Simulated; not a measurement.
# FeCo/LiF/NiAl: predicting the conductance of a thicker barrier

Set-up. Plane waves with PAW datasets, PBE. Interfaces are relaxed in a short slab (with D3(BJ) where the barrier is layered), set between ideal electrode layers that go on as semi-infinite leads, and the zero-bias conductance G at 300 K comes from T(E) on a typed mesh. The error is the largest of the program's estimates from energy step, mesh, the leads' potential steps and neutrality; its separate bound for narrow resonances between the energies solved isn't counted and can be far larger. The lower electrode is FeCo (B2 001), the upper NiAl (B2 001) and the barrier LiF (rock salt 001), on a net of side 2.878 Å; d is the distance between the electrodes' last planes. The runs are spin-polarised, with magnetic electrodes parallel.

Runs in hand:

| planes in the barrier | d (Å) | G (S/m²) | error (%) | lead step (meV) |
| --- | --- | --- | --- | --- |
| 2 | 7.16 | 2.33e12 | 31 | 18 |
| 3 | 9.37 | 1.17e11 | 74 | 18 |

**Question.** A further run has 4 planes, d = 11.58 Å. Fit G ∝ exp(−βd) to the rows shown and predict its conductance.

Working: Through two points, β = ln(2.33e12 / 1.17e11) / (9.37 − 7.16) = 2.99 / 2.21 = 1.351 Å⁻¹. From the last point shown, G = 1.17e11 × exp(−1.351 × 2.21) = 5.93e9 S/m².

What the calculation gave: The run gave 6.13e9 S/m², with an error estimate of 107 % and a lead step of 18 meV. The prediction is 0.967 times that, a miss under 10 %.

**Limits.** The interfaces are ideal, one cell wide, strained to a common net and relaxed from one registry with their symmetry kept. PBE's gaps are too small, so true decay constants are likely larger where the Fermi level lies deep in a gap. No spin-orbit coupling, phonons, disorder or image charges enter. The rows shown are chosen by tests on error estimates (under 100 to 120 %), lead steps (under 150 meV, though the program warns over 25), intact interfaces and, for fits, a steady trend in the rows shown; the data set holds 414 series of this kind, and not all pass.

Measured cost of this study's runs, whether or not they are used above (cutoff 420 eV), all on 4 threads of Arm Neoverse V1, shared host:

| run | level | formula | atoms | k-mesh | wall time |
| --- | --- | --- | --- | --- | --- |
| cell relaxation | PBE, spin-polarised | FeCo | 2 | 12×12×11 | 20 s |
| cell relaxation | PBE | AlNi | 2 | 12×12×11 | 5.1 s |
| relaxation of atoms | PBE, spin-polarised | Li2AlFeCoNiF2 | 16 | 8×8×1 | 7.1 min |
| SCF and transmission | PBE, spin-polarised | Li2Al8Fe8Co7Ni7F2 | 34 | 10×10×1 | 17 min |
| SCF and transmission | PBE, spin-polarised | Li3Al8Fe8Co7Ni7F3 | 36 | 10×10×1 | 18 min |
| SCF and transmission | PBE, spin-polarised | Li4Al8Fe8Co7Ni7F4 | 38 | 10×10×1 | 19 min |
